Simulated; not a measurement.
## Simulated STM of Au(110)-(3x1)-Tl surface alloy

Aim: Tersoff-Hamann images and vacuum spectra of Au(110)-(3x1)-Tl surface alloy.

Calculated with an electronic-structure code; plane-wave DFT, PBEsol, built-in PAW, in the first sound run; inputs show where later runs differ.

## Step 1: Starting point

The cell holds 15 atoms: 14 Au and 1 Tl. Its edges and angles: a = 4.080 Å, b = 8.655 Å, c = 23.214 Å, α = 90.0°, β = 90.0°, γ = 90.0°. Vacuum lies along c.

## Step 2: Relaxation

The structure is relaxed first, because levels and dipoles at a surface follow the positions of the outer atoms.

File input.yaml:

```yaml
crystal:
  lattice:
    - [4.08, 0.0, 0.0]
    - [0.0, 8.6549870017, 0.0]
    - [0.0, 0.0, 23.2139913345]
  atoms:
    - { symbol: Au, position: [0.0, 0.0, 0.3661584894] }
    - { symbol: Au, position: [0.0, 0.33333333, 0.3661584894] }
    - { symbol: Au, position: [0.0, 0.66666667, 0.3661584894] }
    - { symbol: Au, position: [0.5, 0.16666667, 0.4282976456] }
    - { symbol: Au, position: [0.5, 0.5, 0.4282976456] }
    - { symbol: Au, position: [0.5, 0.83333333, 0.4282976456] }
    - { symbol: Au, position: [0.0, 0.0, 0.4904368018] }
    - { symbol: Au, position: [0.0, 0.33333333, 0.4904368018] }
    - { symbol: Au, position: [0.0, 0.66666667, 0.4904368018] }
    - { symbol: Au, position: [0.5, 0.16666667, 0.552575958] }
    - { symbol: Au, position: [0.5, 0.5, 0.552575958] }
    - { symbol: Au, position: [0.5, 0.83333333, 0.552575958] }
    - { symbol: Au, position: [0.0, 0.0, 0.6147151142] }
    - { symbol: Au, position: [0.0, 0.33333333, 0.6147151142] }
    - { symbol: Tl, position: [0.0, 0.66666667, 0.6338415106] }
kpoints:
  mp_grid: { grid: [7, 4, 1] }
hamiltonian:
  xc: pbesol
scf:
  occupations: { method: fermi_dirac, width: 0.1 }
  convergence: { dr2_threshold: 1.0e-08 }
efield:
  axis: 3
  dipole_correction: true
  ramp_position: 0.97
  ramp_width: 0.06
relax:
  f_tol: 0.015
  max_steps: 90
  constraints: [{ sites: [0, 1, 2, 3, 4, 5] }]
output:
  write_potential: true
  write_density: true
  volumetric_format: npy
```

Launch:

```console
> dft run input.yaml --threads 4 --pin off --max-ram 12288MiB --backend cpu --events-out ev --progress --plain --runs-dir out
```

Numbers of over 12 decimals in the logs are rounded to 6 here.

The log of the run:

```text
Engine: dft, aarch64-unknown-linux-gnu
Pseudopotentials: kind: paw
Pseudopotential: Au, paw, valence charge 19, recommended cutoff 420 eV (normal), Au.paw
Pseudopotential: Tl, paw, valence charge 13, recommended cutoff 420 eV (normal), Tl.paw
Functional definition: PBEsol
  exchange = pbesol_x
  correlation = pbesol_c
Crystal: 15 atoms, lattice volume = 819.741 Å³
Basis set: ecut = 420 eV, 15949 PW (Γ), exchange–correlation on 60×120×320 points (8 copies of the dense FFT grid, shifted against one another)
Bands: 168, of which v1, the nominal top of the filled ones, is band 140 counted from 1 (139 counted from 0)
Symmetry: 4 space group operations
Space group: Pmm2 (ITA 25), of the structure as read, at distance tolerance 9.4e-5 Å
k-points: 12 of 28
Non-local potential: Au, projectors of the file, l = 0: 3, l = 1: 2, l = 2: 2, l = 3: 1
Non-local potential: Tl, projectors of the file, l = 0: 2, l = 1: 2, l = 2: 2, l = 3: 1
PAW form: soft (Blöchl's): semilocal exchange-correlation on the pseudo side does not see the compensation charge
PAW frozen core: Au, regenerated for the run's functional, and the local potential with it (the file was generated under x = pbe(κ = 0.804, μ = 0.219515), c = pbe(β = 0.066725))
PAW frozen core: Tl, regenerated for the run's functional, and the local potential with it (the file was generated under x = pbe(κ = 0.804, μ = 0.219515), c = pbe(β = 0.066725))
PAW one-centre angular grid: Au, 590 points (default); XC on 64 Gauss nodes
PAW one-centre angular grid: Tl, 590 points (default); XC on 64 Gauss nodes
Initial density: superposition of atomic densities (neutral atoms: chi_scale 0, normalization atom), corrected by the library's trained network
Initial wavefunctions: pseudopotential atomic-orbital guess
Functional: x = pbesol(κ = 0.804, μ = 0.123457), c = pbesol(β = 0.046)
SCF iter   1: F=—  HF=-193390.217741 eV  |F-HF|=—  |Δ(HF+E_count)|=         —  Δρ=3.89e-3  dr2=3.71e-1  ethr=1.77e-3  p=0.068 e·Å  D=1.51e-2 V/Å  ΔV_dip=-0.35 eV  dr2_dipole=5.44e-2  V_vac-E_F(+/−)=4.40/4.75 eV  ⟨swp⟩=7.8  Hψ=8602  notcnv=0  defer=97
efield: sawtooth ramp at fractional position 0.9700 (set: `efield.ramp_position`, or a place that a band, a saddle search or an elastic batch's reference lends), width 0.0600; the density the first Hamiltonian is built on has a dipole p = 0.068 e·Å; the dipole correction subtracts the counter field D = 1.51e-2 V/Å, which shifts the + side's vacuum level by -0.35 eV against the − side's; the planar-averaged density in the ramp window peaks in size at 7.9e-6 e/Å³
preconditioner: auto → LDOS  [metal: Δε(μ)=0.031 eV  Ē_g=8.749 eV  σ=0.100 eV  W_gap=0.08  n_scr=180 (ndim 8)  ℏωp=16.8 eV  f_vac=0.615  D(μ)=5.97/eV (n_scr^D=22)  β→1.0]
SCF iter   2: F=—  HF=-193390.222643 eV  |F-HF|=—  |Δ(HF+E_count)|=   4.90e-3  Δρ=3.27e-3  dr2=9.02e-2  ethr=1.33e-4  p=0.110 e·Å  D=2.43e-2 V/Å  ΔV_dip=-0.57 eV  dr2_dipole=6.19e-4  V_vac-E_F(+/−)=4.55/5.11 eV  ⟨swp⟩=2.7  Hψ=4374  notcnv=0  defer=167
SCF iter   3: F=—  HF=-193390.200340 eV  |F-HF|=—  |Δ(HF+E_count)|=   2.23e-2  Δρ=1.01e-3  dr2=1.05e-2  ethr=3.23e-5  p=0.103 e·Å  D=2.26e-2 V/Å  ΔV_dip=-0.53 eV  dr2_dipole=2.88e-4  V_vac-E_F(+/−)=4.51/5.03 eV  ⟨swp⟩=2.4  Hψ=3709  notcnv=0  defer=167
SCF iter   4: F=—  HF=-193390.197805 eV  |F-HF|=—  |Δ(HF+E_count)|=   2.53e-3  Δρ=1.61e-4  dr2=4.48e-4  ethr=3.75e-6  p=0.106 e·Å  D=2.34e-2 V/Å  ΔV_dip=-0.54 eV  dr2_dipole=2.35e-5  V_vac-E_F(+/−)=4.52/5.06 eV  ⟨swp⟩=2.0  Hψ=2959  notcnv=0  defer=167
SCF iter   5: F=—  HF=-193390.197743 eV  |F-HF|=—  |Δ(HF+E_count)|=   6.16e-5  Δρ=4.56e-5  dr2=2.05e-5  ethr=1.61e-7  p=0.107 e·Å  D=2.35e-2 V/Å  ΔV_dip=-0.55 eV  dr2_dipole=8.55e-8  V_vac-E_F(+/−)=4.52/5.07 eV  ⟨swp⟩=2.0  Hψ=2780  notcnv=0  defer=167
SCF iter   6: F=—  HF=-193390.197886 eV  |F-HF|=—  |Δ(HF+E_count)|=   1.43e-4  Δρ=1.28e-5  dr2=2.40e-6  ethr=7.36e-9  p=0.107 e·Å  D=2.36e-2 V/Å  ΔV_dip=-0.55 eV  dr2_dipole=2.97e-7  V_vac-E_F(+/−)=4.52/5.07 eV  ⟨swp⟩=2.0  Hψ=3522  notcnv=0  defer=165
SCF iter   7: F=—  HF=-193390.197887 eV  |F-HF|=—  |Δ(HF+E_count)|=   7.50e-7  Δρ=4.32e-6  dr2=2.99e-7  ethr=8.60e-10  p=0.107 e·Å  D=2.36e-2 V/Å  ΔV_dip=-0.55 eV  dr2_dipole=1.61e-8  V_vac-E_F(+/−)=4.52/5.07 eV  ⟨swp⟩=2.9  Hψ=3072  notcnv=0  defer=165
SCF iter   8: F=—  HF=-193390.197887 eV  |F-HF|=—  |Δ(HF+E_count)|=   1.10e-7  Δρ=1.60e-6  dr2=3.32e-8  ethr=1.07e-10  p=0.107 e·Å  D=2.36e-2 V/Å  ΔV_dip=-0.55 eV  dr2_dipole=3.87e-9  V_vac-E_F(+/−)=4.52/5.07 eV  ⟨swp⟩=2.2  Hψ=2986  notcnv=0  defer=165
SCF iter   9: F=-193390.197887 eV  HF=-193390.197887 eV  |F-HF|=1.81e-8  |Δ(HF+E_count)|=   6.71e-8  Δρ=5.46e-7  dr2=5.01e-9  ethr=3.58e-12  p=0.107 e·Å  D=2.35e-2 V/Å  ΔV_dip=-0.55 eV  dr2_dipole=6.35e-10  V_vac-E_F(+/−)=4.52/5.07 eV  ⟨swp⟩=10.0  Hψ=13536  notcnv=0
SCF 1 converged in 9 iterations: F = -193390.197887 eV  dr2 = 5.01e-9
  greatest PAW one-centre occupation: 1.001 electrons in one spin orbital (limit 2), on the Au atom at site 9 (counted from 0), in its partial waves of l = 0
relax step   1: F+E_penalty+E_count = -193390.19788698 eV  Δ(F+E_penalty+E_count) = +0.000e0 eV  max|allowed force component| = 5.797e-1 eV/Å  Δτ_max = 0.0000 Å  (9 SCF iters, accepted)
Initial density: handed on by an earlier stage of this run
Initial wavefunctions: those handed on with the density
iter 1 solved again at ethr=5.45e-5 eV; its pass at ethr=3.10e-3 eV (dr2=1.52e-1 eV) is discarded
SCF iter   1: F=—  HF=-193390.319580 eV  |F-HF|=—  |Δ(HF+E_count)|=         —  Δρ=3.75e-3  dr2=1.31e-1  ethr=5.45e-5  p=0.107 e·Å  D=2.36e-2 V/Å  ΔV_dip=-0.55 eV  dr2_dipole=7.44e-3  V_vac-E_F(+/−)=4.51/5.06 eV  ⟨swp⟩=2.0  Hψ=7706  notcnv=0  defer=181
efield: sawtooth ramp at fractional position 0.9700 (set: `efield.ramp_position`, or a place that a band, a saddle search or an elastic batch's reference lends), width 0.0600; the density the first Hamiltonian is built on has a dipole p = 0.107 e·Å; the dipole correction subtracts the counter field D = 2.36e-2 V/Å, which shifts the + side's vacuum level by -0.55 eV against the − side's; the planar-averaged density in the ramp window peaks in size at 1.0e-5 e/Å³
preconditioner: auto → LDOS  [metal: Δε(μ)=0.064 eV  Ē_g=8.884 eV  σ=0.100 eV  W_gap=0.16  n_scr=180 (ndim 8)  ℏωp=16.8 eV  f_vac=0.617  D(μ)=6.20/eV (n_scr^D=22)  β→1.0]
SCF iter   2: F=—  HF=-193390.318361 eV  |F-HF|=—  |Δ(HF+E_count)|=   1.22e-3  Δρ=2.56e-3  dr2=9.06e-2  ethr=4.71e-5  p=0.098 e·Å  D=2.16e-2 V/Å  ΔV_dip=-0.50 eV  dr2_dipole=1.12e-3  V_vac-E_F(+/−)=4.57/5.07 eV  ⟨swp⟩=2.3  Hψ=3181  notcnv=0  defer=181
[...]
SCF iter   4: F=—  HF=-193390.306555 eV  |F-HF|=—  |Δ(HF+E_count)|=   9.60e-5  Δρ=3.14e-5  dr2=2.52e-5  ethr=1.48e-7  p=0.111 e·Å  D=2.46e-2 V/Å  ΔV_dip=-0.57 eV  dr2_dipole=7.36e-6  V_vac-E_F(+/−)=4.50/5.07 eV  ⟨swp⟩=2.8  Hψ=3018  notcnv=0  defer=183
SCF iter   5: F=—  HF=-193390.306526 eV  |F-HF|=—  |Δ(HF+E_count)|=   2.91e-5  Δρ=8.92e-6  dr2=1.61e-6  ethr=9.02e-9  p=0.111 e·Å  D=2.45e-2 V/Å  ΔV_dip=-0.57 eV  dr2_dipole=3.09e-7  V_vac-E_F(+/−)=4.50/5.07 eV  ⟨swp⟩=2.0  Hψ=2857  notcnv=0  defer=183
SCF iter   6: F=—  HF=-193390.306665 eV  |F-HF|=—  |Δ(HF+E_count)|=   1.39e-4  Δρ=3.69e-6  dr2=1.40e-7  ethr=5.77e-10  p=0.111 e·Å  D=2.45e-2 V/Å  ΔV_dip=-0.57 eV  dr2_dipole=1.35e-8  V_vac-E_F(+/−)=4.50/5.07 eV  ⟨swp⟩=2.0  Hψ=2844  notcnv=0  defer=183
SCF iter   7: F=-193390.306665 eV  HF=-193390.306665 eV  |F-HF|=3.65e-8  |Δ(HF+E_count)|=   1.89e-7  Δρ=1.13e-6  dr2=8.76e-9  ethr=3.58e-12  p=0.111 e·Å  D=2.45e-2 V/Å  ΔV_dip=-0.57 eV  dr2_dipole=4.34e-10  V_vac-E_F(+/−)=4.50/5.07 eV  ⟨swp⟩=8.6  Hψ=14993  notcnv=0
SCF 3 converged in 7 iterations: F = -193390.306665 eV  dr2 = 8.76e-9
relax step   3: F+E_penalty+E_count = -193390.30666492 eV  Δ(F+E_penalty+E_count) = -1.453e-2 eV  max|allowed force component| = 4.959e-2 eV/Å  Δτ_max = 0.0316 Å  (7 SCF iters, accepted)
SCF iter   1: F=—  HF=-193390.307266 eV  |F-HF|=—  |Δ(HF+E_count)|=         —  Δρ=1.64e-4  dr2=2.96e-4  ethr=1.73e-6  p=0.111 e·Å  D=2.45e-2 V/Å  ΔV_dip=-0.57 eV  dr2_dipole=5.46e-5  V_vac-E_F(+/−)=4.50/5.07 eV  ⟨swp⟩=3.2  Hψ=3901  notcnv=0  defer=183
efield: sawtooth ramp at fractional position 0.9700 (set: `efield.ramp_position`, or a place that a band, a saddle search or an elastic batch's reference lends), width 0.0600; the density the first Hamiltonian is built on has a dipole p = 0.111 e·Å; the dipole correction subtracts the counter field D = 2.45e-2 V/Å, which shifts the + side's vacuum level by -0.57 eV against the − side's; the planar-averaged density in the ramp window peaks in size at 8.4e-6 e/Å³
preconditioner: auto → LDOS  [metal: Δε(μ)=0.025 eV  Ē_g=8.880 eV  σ=0.100 eV  W_gap=0.06  n_scr=180 (ndim 8)  ℏωp=16.8 eV  f_vac=0.617  D(μ)=6.13/eV (n_scr^D=22)  β→1.0]
SCF iter   2: F=—  HF=-193390.307245 eV  |F-HF|=—  |Δ(HF+E_count)|=   2.10e-5  Δρ=8.89e-5  dr2=1.54e-4  ethr=1.06e-7  p=0.112 e·Å  D=2.48e-2 V/Å  ΔV_dip=-0.58 eV  dr2_dipole=4.66e-7  V_vac-E_F(+/−)=4.50/5.07 eV  ⟨swp⟩=3.0  Hψ=4435  notcnv=0  defer=183
SCF iter   3: F=—  HF=-193390.307220 eV  |F-HF|=—  |Δ(HF+E_count)|=   2.59e-5  Δρ=2.79e-5  dr2=1.38e-5  ethr=5.51e-8  p=0.113 e·Å  D=2.48e-2 V/Å  ΔV_dip=-0.58 eV  dr2_dipole=1.96e-7  V_vac-E_F(+/−)=4.49/5.07 eV  ⟨swp⟩=2.2  Hψ=3218  notcnv=0  defer=183
SCF iter   4: F=—  HF=-193390.307331 eV  |F-HF|=—  |Δ(HF+E_count)|=   1.11e-4  Δρ=5.67e-6  dr2=5.20e-7  ethr=4.95e-9  p=0.113 e·Å  D=2.48e-2 V/Å  ΔV_dip=-0.58 eV  dr2_dipole=1.43e-7  V_vac-E_F(+/−)=4.49/5.07 eV  ⟨swp⟩=2.6  Hψ=3050  notcnv=0  defer=183
SCF iter   5: F=—  HF=-193390.307331 eV  |F-HF|=—  |Δ(HF+E_count)|=   5.91e-8  Δρ=1.40e-6  dr2=3.82e-8  ethr=1.87e-10  p=0.113 e·Å  D=2.49e-2 V/Å  ΔV_dip=-0.58 eV  dr2_dipole=9.31e-9  V_vac-E_F(+/−)=4.49/5.07 eV  ⟨swp⟩=2.0  Hψ=3048  notcnv=0  defer=183
SCF iter   6: F=-193390.307331 eV  HF=-193390.307331 eV  |F-HF|=1.06e-8  |Δ(HF+E_count)|=   8.72e-8  Δρ=5.32e-7  dr2=3.11e-9  ethr=3.58e-12  p=0.113 e·Å  D=2.49e-2 V/Å  ΔV_dip=-0.58 eV  dr2_dipole=2.64e-10  V_vac-E_F(+/−)=4.49/5.07 eV  ⟨swp⟩=9.9  Hψ=13548  notcnv=0
SCF 4 converged in 6 iterations: F = -193390.307331 eV  dr2 = 3.11e-9
relax step   4: F+E_penalty+E_count = -193390.30733113 eV  Δ(F+E_penalty+E_count) = -6.662e-4 eV  max|allowed force component| = 1.089e-2 eV/Å  Δτ_max = 0.0080 Å  (6 SCF iters, accepted)
NSCF: frozen V_eff on 12 k-points
the band table was solved once a step of the walk had ended and its energy, with any forces and stress, was formed, with the checks that follow a solve (10403 applications of the Hamiltonian). They found nothing against the state; the energy, forces and stress were not computed again (output.eigenvalues in the input reference)
SCF converged after 6 iterations
Free energy (F): -193390.307331 eV
Harris-Foulkes:  -193390.307331 eV  (|F-HF|=1.06e-8)
Internal energy: -193390.115584 eV  (E = F + TS)
E sigma→0 (E₀):  -193390.211458 eV
Entropy (-TS):   -0.191747 eV (-12.783 meV/atom)
Fermi energy:    3.020391 eV
Dipole field:    D = 0.024868 V/Å  (p = 0.112657 e·Å, saw-weighted, corrected)
Work function:   Φ+ = 4.4942 eV   Φ− = 5.0715 eV
Levels:          The Fermi level and band energies are counted from a zero that moves with the ramp; work functions are not
--- Per-component energies (eV) ---
  E_band       = -7571.784720
  E_kinetic    = 8794.151391
  E_local      = -395319.933860  (includes V_loc(G=0)·N_el)
  E_nonlocal   = 1408.751995
  E_hartree    = 193443.629252
  E_xc         = -3390.277221
  E_vxc        = -3972.036981  (∫ρ·V_xc dr)
  E_paw        = -143941.427986  (= ΣΔE_a)
  E_vpaw       = -5371.841759  (= ΣTr[D̂ρ^β])
  E_aug_tail   = 0.019799  (compensation charges beyond the density's cutoff)
  E_efield     = 0.001401  (sawtooth field / dipole correction)
  E_vefield    = 1.842520  (∫n·V_field dr)
  E_ewald      = 145610.598674
  E_core_change = 4.370972  (= ΣΔE_core)
  E_smearing   = -0.191747  (= −TS)
  E_closure    = 0.000000  (closes the sum)
  Σ components = -193390.307331   (vs F -193390.307331, Δ=0.00e0)
--- Forces (eV/Å), atoms counted from 1 ---
  atom   1  Au     0.00000000     0.03038385     0.37995130
  atom   2  Au     0.00000000    -0.03038385     0.37995130
  atom   3  Au     0.00000000     0.00000000     0.67905300
  atom   4  Au     0.00000000    -0.00000000    -0.50058876
  atom   5  Au     0.00000000     0.12229484    -0.47588649
  atom   6  Au     0.00000000    -0.12229484    -0.47588649
  atom   7  Au     0.00000000    -0.00622934     0.00045173
  atom   8  Au     0.00000000     0.00622934     0.00045173
  atom   9  Au     0.00000000     0.00000000     0.00244076
  atom  10  Au     0.00000000     0.00000000     0.00420042
  atom  11  Au     0.00000000     0.00228860    -0.00032298
  atom  12  Au     0.00000000    -0.00228860    -0.00032298
  atom  13  Au     0.00000000     0.00228979    -0.00219044
  atom  14  Au     0.00000000    -0.00228979    -0.00219044
  atom  15  Tl     0.00000000     0.00000000     0.01089413
  max |Σ_I F_I| component: 5.78e-6 eV/Å
--- Band table (eV; the first three rows and the last of 12) ---
  k-point 0: bands = [... 136 lower, 1.4084, 1.4973, 2.3022, 2.6580, 3.1909, 4.7054, 5.2802, 5.3736, ... 24 higher]
  k-point 1: bands = [... 136 lower, 1.5979, 1.9694, 2.0463, 2.9674, 3.6332, 4.2379, 4.5125, 5.4017, ... 24 higher]
  k-point 2: bands = [... 136 lower, 1.8968, 2.5503, 2.9909, 3.1515, 3.5155, 3.5453, 4.1412, 4.5605, ... 24 higher]
  k-point 11: bands = [... 136 lower, 1.8691, 2.5671, 2.9688, 2.9856, 3.1119, 3.4860, 3.5902, 4.3316, ... 24 higher]
--- Relaxed structure (4 steps of the walk, 4 accepted, 0 SCFs on fresh bases) ---
  F+E_penalty+E_count = -193390.30733113 eV   max|allowed force component| = 1.089e-2 eV/Å
  atoms:
    - { symbol: Au, position: [0.0, 1.666666671340522e-9, 0.3661584894] }
    - { symbol: Au, position: [0.0, 0.333333, 0.3661584894] }
    - { symbol: Au, position: [0.0, 0.666667, 0.3661584894] }
    - { symbol: Au, position: [0.5, 0.166667, 0.4282976456] }
    - { symbol: Au, position: [0.5, 0.500000, 0.4282976456] }
    - { symbol: Au, position: [0.5, 0.833333, 0.4282976456] }
    - { symbol: Au, position: [0, -0.000198038, 0.488741] }
    - { symbol: Au, position: [0, 0.333531, 0.488741] }
    - { symbol: Au, position: [0.0, 0.666667, 0.493146] }
    - { symbol: Au, position: [0.5, 0.166667, 0.555465] }
    - { symbol: Au, position: [0.5, 0.501138, 0.555477] }
    - { symbol: Au, position: [0.5, 0.832195, 0.555477] }
    - { symbol: Au, position: [0, 0.00109842, 0.609577] }
    - { symbol: Au, position: [0, 0.332235, 0.609577] }
    - { symbol: Tl, position: [0.0, 0.666667, 0.635489] }
```

It took 3.6 min on 4 threads of Arm Neoverse V1, shared host; peak memory 3.1 GiB.

Step by step:

```csv
step,energy less that of the first step (eV),largest force component (eV/Å)
1,0.0000,0.5797
2,-0.0942,0.2258
3,-0.1088,0.0496
4,-0.1094,0.0109
```

Forces are held to the 4 operations that the run works with; a distortion that breaks them can't arise in this run.

The atoms that moved most (Å):

```csv
atom,dx,dy,dz,length
Au13,0.000,0.010,-0.119,0.120
Au14,0.000,-0.010,-0.119,0.120
Au11,0.000,0.010,0.067,0.068
Au12,0.000,-0.010,0.067,0.068
Au10,0.000,0.000,0.067,0.067
Au9,0.000,0.000,0.063,0.063
Au8,0.000,0.002,-0.039,0.039
Au7,0.000,-0.002,-0.039,0.039
```

Final coordinates:

```cif
data_structure
_symmetry_space_group_name_H-M 'P 1'
_symmetry_Int_Tables_number 1
_cell_length_a 4.0800
_cell_length_b 8.6550
_cell_length_c 23.2140
_cell_angle_alpha 90.000
_cell_angle_beta 90.000
_cell_angle_gamma 90.000
_cell_volume 819.74
loop_
_atom_site_label
_atom_site_type_symbol
_atom_site_fract_x
_atom_site_fract_y
_atom_site_fract_z
_atom_site_occupancy
Au1 Au 0.00000 0.00000 0.36616 1
Au2 Au 0.00000 0.33333 0.36616 1
Au3 Au 0.00000 0.66667 0.36616 1
Au4 Au 0.50000 0.16667 0.42830 1
Au5 Au 0.50000 0.50000 0.42830 1
Au6 Au 0.50000 0.83333 0.42830 1
Au7 Au 0.00000 0.99980 0.48874 1
Au8 Au 0.00000 0.33353 0.48874 1
Au9 Au 0.00000 0.66667 0.49315 1
Au10 Au 0.50000 0.16667 0.55547 1
Au11 Au 0.50000 0.50114 0.55548 1
Au12 Au 0.50000 0.83220 0.55548 1
Au13 Au 0.00000 0.00110 0.60958 1
Au14 Au 0.00000 0.33223 0.60958 1
Tl15 Tl 0.00000 0.66667 0.63549 1
```

This step gave:

| Item | Value |
| --- | --- |
| energy at zero smearing | -193390.2115 eV |
| work function, upper face | 4.494 eV |
| work function, lower face | 5.071 eV |
| dipole along the normal | 0.1127 e·Å |
| step between the vacuum levels | -0.5773 eV |

The relaxation took 4 steps and lowered the energy by 0.11 eV; the largest force on the free atoms ends at 0.011 eV/Å.

The work function of the upper face is 4.49 eV.

(Part 1 of 4 ends here.)

[Logs are printed without paths, hosts, clocks, repeated set-up lines and the standing remarks that a program may print on its own settings, such as how far it seeks lower states.]

[Hosts, paths, dates, database ids (printed as entryN), source tags and the programs' standing remarks are cut or masked in the printed files.]
